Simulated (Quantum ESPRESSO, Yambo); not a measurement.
# NiSeS (1T monolayer (Janus)): G0W0 with Yambo, start to end, part 3 of 3

Wanted: ground state, empty states, screening and self-energy for NiSeS (1T monolayer (Janus)).

Quantum ESPRESSO 7.5 and Yambo 5.3.0; PBE and many-body steps on it, plane waves. Known limits of the many-body steps: not at the basis limit; no spin polarisation; d states lean on the start; no spin-orbit coupling.

So far. Step 3 (Bands along the symmetry lines): The gap is 0.377 eV, as in the run before at this level. Step 4 (Empty states on the mesh, 6×6×1 mesh, 107 bands): On this mesh the gap is 0.450 eV. The earlier step found 0.377 eV, so this mesh misses an edge.

**6. Screening and self-energy, 6×6×1 mesh, 107 bands, screening to 108.8 eV**

Now the one-shot GW correction: screening in the RPA, then the self-energy of the levels asked for.

This step: G0W0 on PBE, plane waves, norm-conserving pseudopotentials.

Contents of gw1.in:

```
HF_and_locXC
gw0
dyson
ppa
em1d
rim_cut
rim_w
RandQpts= 3000000
RandGvec= 100 RL
CUTGeo= "slab z"
RandGvecW= 9 RL
EXXRLvcs= 104 Ry
VXCRLvcs= 416 Ry
Chimod= "HARTREE"
% BndsRnXp
 1 | 107 |
%
NGsBlkXp= 8 Ry
% LongDrXp
 1 | 1 | 0 |
%
% GbndRnge
 1 | 107 |
%
DysSolver= "n"
ExtendOut
PPAPntXp= 27.21138 eV
% QPkrange
 1 | 1 | 23 | 26 |
 7 | 7 | 23 | 26 |
 2 | 2 | 23 | 26 |
%
```

Started as:

```bash
> OMP_NUM_THREADS=1 mpirun -n 4 yambo -F gw1.in -J gw1 -C gw1 > gw1.log
```

The log of the run:

```text
 Yambo, version 5.3.0

 [02] CORE Variables Setup
 =========================

  [... cell, symmetries and grids as in the set-up ...]

  [02.05] Energies & Occupations
  ==============================

  [X] === General ===
  [X] Electronic Temperature                        :  0.000000  0.000000 [eV K]
  [X] Bosonic    Temperature                        :  0.000000  0.000000 [eV K]
  [X] Finite Temperature mode                       : no
  [X] El. density                                   :  0.31154E+24 [cm-3]
  [X] Fermi Level                                   :  0.114685 [eV]

  [X] === Gaps and Widths ===
  [X] Conduction Band Min                           :  0.449937 [eV]
  [X] Valence Band Max                              :  0.000000 [eV]
  [X] Filled Bands                                  :  24
  [X] Empty Bands                                   :   25  107
  [X] Direct Gap                                    :  0.916266 [eV]
  [X] Direct Gap localized at k                     :  2
  [X] Indirect Gap                                  :  0.449937 [eV]
  [X] Indirect Gap between kpts                     :   1   7
  [X] Last valence band width                       :  1.694285 [eV]
  [X] 1st conduction band width                     :  1.269486 [eV]

 [03] Transferred momenta grid and indexing
 ==========================================

 IBZ Q-points                                      :   7
 BZ  Q-points                                      :   36

 K/Q-points units:
 rlu = crystal or reduced units; cc = cartesian coordinates; iku = interal k-units

 Q [1]          [rlu]:  0.000000  0.000000  0.000000
 Q [2]          [rlu]:  0.42266E-17  0.16667       0.0000
 Q [3]          [rlu]:  0.84532E-17  0.33333       0.0000
 Q [4]          [rlu]: -0.12680E-16 -0.50000       0.0000
 Q [5]          [rlu]:  0.166667  0.166667  0.000000
 Q [6]          [rlu]:  0.166667  0.333333  0.000000
 Q [7]          [rlu]:  0.333333  0.333333  0.000000

 [04] Coloumb potential Random Integration (RIM)
 ===============================================

 Performing RIM of v_slab

  [04.01] RIM initialization
  ==========================

  * Diagonal components only detected *

  8 x (sBL volume)        :  0.053016 [a.u.]
  sBZ random points       :  3000000
  Points outside the sBZ  :  24000829
  RL volume               :  0.238571 [a.u.]
  Integrated volume       :  0.238563 [a.u.]

  [04.02] RIM integrals
  =====================

  Gamma point sphere radius             :  0.043627 [a.u.]
  Points outside the sphere             :  2398884
  [Int_sBZ(q=0) 1/q^2]*(Vol_sBZ)^(-1/3) =:  7.556276
                                 should be <:  7.795600

  Summary of Coulomb integrals for non-metallic bands |Q|[au] RIM/Bare

  Q [1] 0.100000E-4 0.969300 * Q [2] 0.185801 1.030234
  Q [5] 0.321816 1.033311 * Q [3] 0.371601 1.028465
  Q [6] 0.491583 1.018922 * Q [4] 0.557402 1.015288
  Q [7] 0.643633 1.011526
  Non-periodic chartesian directions : none
  Optical renormalization            :  28.34589 [au]
  Polarizability dimension           : length

 [05] Coloumb potential CutOffslab
 =================================

 Cut directionsZ
 Slab Cutoff:Z
 Symmetry test passed : yes

 [06] Dipoles
 ============

  [06.01] Setup: observables and procedures
  =========================================

  [WARNING] [x,Vnl] slows the Dipoles computation. To neglect it rename the ns.kb_pp file

 [07] Dynamic Dielectric Matrix (PPA)
 ====================================

 [WR./gw1//ndb.pp]---------------------------------------------------------------
  Brillouin Zone Q/K grids (IBZ/BZ)                :    7   36    7   36
  RL vectors                                       :  22309 [WF]
  Coulomb cutoff potential                         : slab z
  Electronic Temperature                           :  0.000000 [K]
  Bosonic    Temperature                           :  0.000000 [K]
  PPA    diel. fun.  energies                      : Perdew, Burke & Ernzerhof(X)+Perdew, Burke & Ernzerhof(C)
  wavefunctions                                    : Perdew, Burke & Ernzerhof(X)+Perdew, Burke & Ernzerhof(C)
  Global Gauge                                     : length
  X matrix size                                    :   379
  X band range                                     :    1  107
  X e/h energy range                               : -1.000000 -1.000000 [eV]
  X Time ordering                                  : R
  X Hxc Kernel                                     : HARTREE
  X Drude frequency                                :  0.000000  0.000000
  X poles                                          :  100.0000 [o/o]
  RL vectors in the sum                            :  22309
  [r,Vnl] included                                 : yes
  Field direction                                  :  0.707107E-5  0.707107E-5   0.00000
  BZ energy Double Grid                            : no
  BZ energy DbGd points                            : 0
  BZ Q point size factor                           : -1.000000
  X Optical Averaged directions                    : none

 [08] Local Exchange-Correlation + Non-Local Fock
 ================================================

 [VXC] Plane waves :  148937
 [EXS] Plane waves :  18633

 QP @ state[ 1 ] K range:  1  2
 QP @ state[ 1 ] b range:  23  26
 QP @ state[ 2 ] K range:   7   7
 QP @ state[ 2 ] b range:  23  26

 [xc] Functional : Perdew, Burke & Ernzerhof(X)+Perdew, Burke & Ernzerhof(C)
 [xc] LIBXC used to calculate xc functional
  PP Number of Atomic Species                      :  3
  NLCC RL compoments                               :  148937
  PP Number of Atomic Species                      :  3
  NLCC RL compoments                               :  148937

 [xc] E_xc :  -43.64789 [Ha]
      E_xc :  -87.29579 [Ry]

  Local XC kind (lXC) : Perdew, Burke & Ernzerhof(X)+Perdew, Burke & Ernzerhof(C)
  Non-Local XC kind (nlXC) : Hartree-Fock

  Corrections @ K [1] :  [eV]
 <23|nlXC|23> = -16.27262  0.96696E-17 <23|lXC|23> = -14.83477  0.23602E-16
 <24|nlXC|24> = -16.27260  0.40442E-18 <24|lXC|24> = -14.83477  0.24353E-31
 <25|nlXC|25> = -18.58691 -0.20615E-17 <25|lXC|25> = -21.55300 -0.37763E-15
 <26|nlXC|26> = -18.58689 -0.40876E-17 <26|lXC|26> = -21.55301  0.37763E-15

  Corrections @ K [2] :  [eV]
 <23|nlXC|23> = -20.33844 -0.28531E-17 <23|lXC|23> = -17.74816 -0.23602E-15
 <24|nlXC|24> = -16.64224  0.44269E-17 <24|lXC|24> = -14.64882  0.94408E-16
 <25|nlXC|25> = -18.88796 -0.20273E-17 <25|lXC|25> = -21.26916  0.18882E-15
 <26|nlXC|26> = -17.08816  0.72183E-18 <26|lXC|26> = -20.39128  0.25782E-32

  Corrections @ K [7] :  [eV]
 <23|nlXC|23> = -34.21380  0.14259E-16 <23|lXC|23> = -27.39734 -0.23944E-31
 <24|nlXC|24> = -33.74761  0.23010E-17 <24|lXC|24> = -27.08049 -0.11801E-15
 <25|nlXC|25> = -16.89691 -0.16380E-17 <25|lXC|25> = -19.93677  0.47204E-16
 <26|nlXC|26> = -17.14769  0.12939E-17 <26|lXC|26> = -20.43474  0.23602E-16

  [08.01] Hartree-Fock occupations report
  =======================================

  [Hartree-Fock] === General ===
  [Hartree-Fock] Electronic Temperature             :  0.000000  0.000000 [eV K]
  [Hartree-Fock] Bosonic    Temperature             :  0.000000  0.000000 [eV K]
  [Hartree-Fock] Finite Temperature mode            : no
  [Hartree-Fock] El. density                        :  0.31154E+24 [cm-3]
  [Hartree-Fock] Fermi Level                        :  0.114685 [eV]

  [Hartree-Fock] === Gaps and Widths ===
  [Hartree-Fock] Conduction Band Min                :  0.633621 [eV]
  [Hartree-Fock] Valence Band Max                   : -0.402753 [eV]
  [Hartree-Fock] Filled Bands                       :  24
  [Hartree-Fock] Empty Bands                        :   25  107
  [Hartree-Fock] Direct Gap                         :  1.076295 [eV]
  [Hartree-Fock] Direct Gap localized at k          :   5
  [Hartree-Fock] Indirect Gap                       :  1.036374 [eV]
  [Hartree-Fock] Indirect Gap between kpts          :   5   6
  [Hartree-Fock] Last valence band width            :  7.652790 [eV]
  [Hartree-Fock] 1st conduction band width          :  4.051889 [eV]

 [09] Dyson equation: Newton solver
 ==================================

  [09.01] RIM-W interpolation
  ===========================

  [WARNING] RIM-W works only for 2D semiconductors with slab cutoff
  Found compatible q grid: 2D
  q_min[ 1 ]:  0.16667      0.84593E-11   0.0000     [rlu]
   0.166667  0.083333  0.000000 [iku]
  q_min[ 2 ]:  0.42266E-17  0.16667       0.0000     [rlu]
  -0.55881E-11  0.16667       0.0000     [iku]
  G-vectors :   9
  G-vectors loaded:   63
  Number of interpolated frequencies:  2

  Evaluating coefficients q = 0
  Evaluating coefficients q = 0

  [09.02] RIM-W integrals
  =======================

  8 x (sBL volume)        :  0.053016 [a.u.]
  sBZ random points       :  3000000
  Points outside the sBZ  :  24000829
  RL volume               :  0.238571 [a.u.]
  Integrated volume       :  0.238563 [a.u.]

  [09.03] RIM integrals
  =====================

  Comparison between head Wc = W - v averages: < Wc > [au] RIM-W/RIM

   < -Wc [Q = 1] > 0.515106E-1 0.156589E-3 * < -Wc [Q = 2] > 0.005922 0.005727
   < -Wc [Q = 3] > 0.001032 0.001009 * < -Wc [Q = 4] > 0.342603E-3 0.338981E-3
   < -Wc [Q = 5] > 0.001523 0.001484 * < -Wc [Q = 6] > 0.485510E-3 0.479623E-3
   < -Wc [Q = 7] > 0.221933E-3 0.219455E-3

  Comparison between head Wc = W - v averages: < Wc > [au] RIM-W/RIM

   < -Wc [G = 1,G`=0] > 0.515106E-1 0.156589E-3 * < -Wc [G = 2,G`=0] >-0.002556 0.000000
   < -Wc [G = 3,G`=0] >-0.002556 0.000000 * < -Wc [G = 4,G`=0] > 0.405122E-4  0.00000
   < -Wc [G = 5,G`=0] > 0.404787E-4  0.00000 * < -Wc [G = 6,G`=0] > 0.146086E-3  0.00000
   < -Wc [G = 7,G`=0] > 0.146110E-3  0.00000 * < -Wc [G = 8,G`=0] >-0.349248E-4  0.00000
   < -Wc [G = 9,G`=0] >-0.349237E-4  0.00000

 [10] G0W0 (W PPA)
 =================

 [  GW  ] Bands range     :    1  107
 [GW/PPA] G damping       :  0.100000 [eV]

 QP @ state[ 1 ] K range:  1  2
 QP @ state[ 1 ] b range:  23  26
 QP @ state[ 2 ] K range:   7   7
 QP @ state[ 2 ] b range:  23  26

  Sc/G bands                                       :    1  107
  Sc/G damping                                     :  0.100000 ev
  Sc bands terminator                              : no
  Sx RL components                                 :  18633

  QP @ state[ 1 ] K range                          :  1  2
  QP @ state[ 1 ] b range                          :  23  26
  QP @ state[ 2 ] K range                          :   7   7
  QP @ state[ 2 ] b range                          :  23  26
  GF energies kind                                 : Perdew, Burke & Ernzerhof(X)+Perdew, Burke & Ernzerhof(C)
  GF WF`s kind                                     : Perdew, Burke & Ernzerhof(X)+Perdew, Burke & Ernzerhof(C)
  Xs energies kind                                 : Perdew, Burke & Ernzerhof(X)+Perdew, Burke & Ernzerhof(C)
  Xs WF`s kind                                     : Perdew, Burke & Ernzerhof(X)+Perdew, Burke & Ernzerhof(C)

 [14] Game Over & Game summary
```

Numbers from this step:

```yaml
g0w0_gap_on_the_points_computed: 1.135 eV
starting_gap_on_the_mesh: 0.4499 eV
k_of_the_valence_top: 0, 0, 0
k_of_the_conduction_bottom: 0.3333, 0.3333, 0
least_direct_g0w0_gap_on_the_computed_points: 1.607 eV
z_at_the_valence_top: 0.6556
z_at_the_conduction_bottom: 0.6263
```

The gap on the mesh goes from 0.45 eV to 1.13 eV, a correction of +0.68 eV. The start differs from the 0.38 eV found before because the two sample other k points.

Limits: finite bands, cutoff and mesh; no spin polarisation; d states lean on the start; no spin-orbit coupling. v1 is the top filled band, c1 the lowest empty one. The levels before and after the correction (eV, zero at the valence-band top of each column):

```
           conduction bottom  valence top
Kohn-Sham               0.45         0.00
     G0W0               1.13         0.00
```

```
                        level  energy (eV)
Kohn-Sham             Γ v2-v1        0.000
Kohn-Sham             Γ c1-c2        1.719
Kohn-Sham  (0.333 0.333 0) v2       -1.576
Kohn-Sham  (0.333 0.333 0) v1       -1.388
Kohn-Sham  (0.333 0.333 0) c1        0.450
Kohn-Sham  (0.333 0.333 0) c2        0.896
     G0W0             Γ v2-v1        0.000
     G0W0             Γ c1-c2        2.490
     G0W0  (0.333 0.333 0) v2       -1.190
     G0W0  (0.333 0.333 0) v1       -1.020
     G0W0  (0.333 0.333 0) c1        1.135
     G0W0  (0.333 0.333 0) c2        1.612
```

**7. Where the time went**

Times are wall times on the hardware named with each run, good to a factor of about two.

```
                          step     time  memory (GiB)
                  ground state     70 s          0.83
bands along the symmetry lines     23 s           0.6
      empty states on the mesh     41 s           1.1
```

**8. Outcome**

```
PBE gap                              : 0.38 eV, indirect
G0W0 gap on the mesh                 : 1.13 eV
G0W0 gap over the zone (rigid shift) : 1.06 eV
GW settings                          : 6×6×1 mesh, 107 bands, screening to 108.8 eV, Godby-Needs plasmon pole
known limits                         : not at the basis limit; no spin polarisation; d states lean on the start; no spin-orbit coupling
```

**Reading.** G0W0 moves the gap on the mesh from 0.45 eV to 1.13 eV (+0.68 eV), with Z of 0.66 and 0.63 at the edges. The mesh misses the band edges by 0.07 eV in all; a rigid shift gives 1.06 eV for the zone. Only 3 of the mesh's irreducible points were corrected, so a valley elsewhere could overtake. The dearest step here is «screening and self-energy». Bands and cutoff are finite, so the gap is not at the basis limit. The miss can reach some tenths of an eV and take either sign; the mesh is an error of its own. In the G0W0 run levels were corrected at 3 k points alone, so a gap called «on the mesh» is the least over those, and an edge elsewhere would be missed. A denser mesh or path gives a starting gap of 0.38 eV: the GW mesh misses a band edge, so its gaps are not the fundamental one. The runs have no spin polarisation. For a closed low-spin shell that is the natural state; where a d or f shell is open it is a constraint, and the gap is then not the crystal's own. With d states at the gap, one-shot GW leans hard on its start. The many-body steps are scalar-relativistic: spin-orbit coupling is not in them.

[Paths, hosts, dates, memory and timing lines, banners, echoed tables and standing remarks are left out of the program output.]

[Logs are printed without paths, hosts, clocks, repeated set-up lines and the standing remarks that a program may print on its own settings, such as how far it seeks lower states.]

[Runs of the session that timed out or met a known fault of the program may be left out.]

[Hosts, paths, dates, database ids (printed as entryN), source tags and the programs' standing remarks are cut or masked in the printed files.]
